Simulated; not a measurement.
In doubt: masses and optical values from hybrid runs of this build are listed as unsure (in some of the runs), which bears on the screening that GW takes from such a start.

YAs (honeycomb monolayer), computed twice by G0W0.

The cell holds 2 atoms: 1 Y and 1 As. Its edges and angles: a = 4.699 Å, b = 4.699 Å, c = 23.200 Å, α = 90.0°, β = 90.0°, γ = 120.0°. Vacuum lies along c.

```xyz
2
Lattice="4.6985 0.0000 0.0000 -2.3493 4.0691 0.0000 0.0000 0.0000 23.2000" Properties=species:S:1:pos:R:3
Y     0.0000    2.7127   11.5993
As    2.3493    1.3564   11.6007
```

The structure was relaxed with PBE. The runs that relaxed it are not among those shown. PAW set soft_2, made with PBE.

The first (start PBE, 6×6×1 mesh, 274 empty bands, screening to 42 eV; 8 threads of Arm Neoverse V1, shared host) gave, on its mesh: starting gap 1.67 eV, G0W0 gap 2.87 eV, mean of 1 + 4πα/V (set by the cell height) 1.77, 59 s.

The second changes start from PBE to HSE06. What does it give?

It gave: starting gap 2.51 eV, G0W0 gap 3.33 eV, mean of 1 + 4πα/V (set by the cell height) 1.58, 4.1 min. The G0W0 gap moves by +0.47 eV, +0.85 eV from the start and −0.38 eV from the correction. Σc changes by −0.15 eV at the valence top and +0.49 eV at the conduction bottom, and Σx − Vxc between them by −1.02 eV.

Limits: not at the basis limit; coarse mesh for a sheet; no spin-orbit coupling.

[Paths, hosts, dates, memory and timing lines, banners, echoed tables and standing remarks are left out of the program output.]

[Logs are printed without paths, hosts, clocks, repeated set-up lines and the standing remarks that a program may print on its own settings, such as how far it seeks lower states.]

[Runs of the session that timed out or met a known fault of the program may be left out.]

[Cells called generated may have been cut or substituted from an entry of the Crystallography Open Database or the Materials Project.]

[Hosts, paths, dates, database ids (printed as entryN), source tags and the programs' standing remarks are cut or masked in the printed files.]
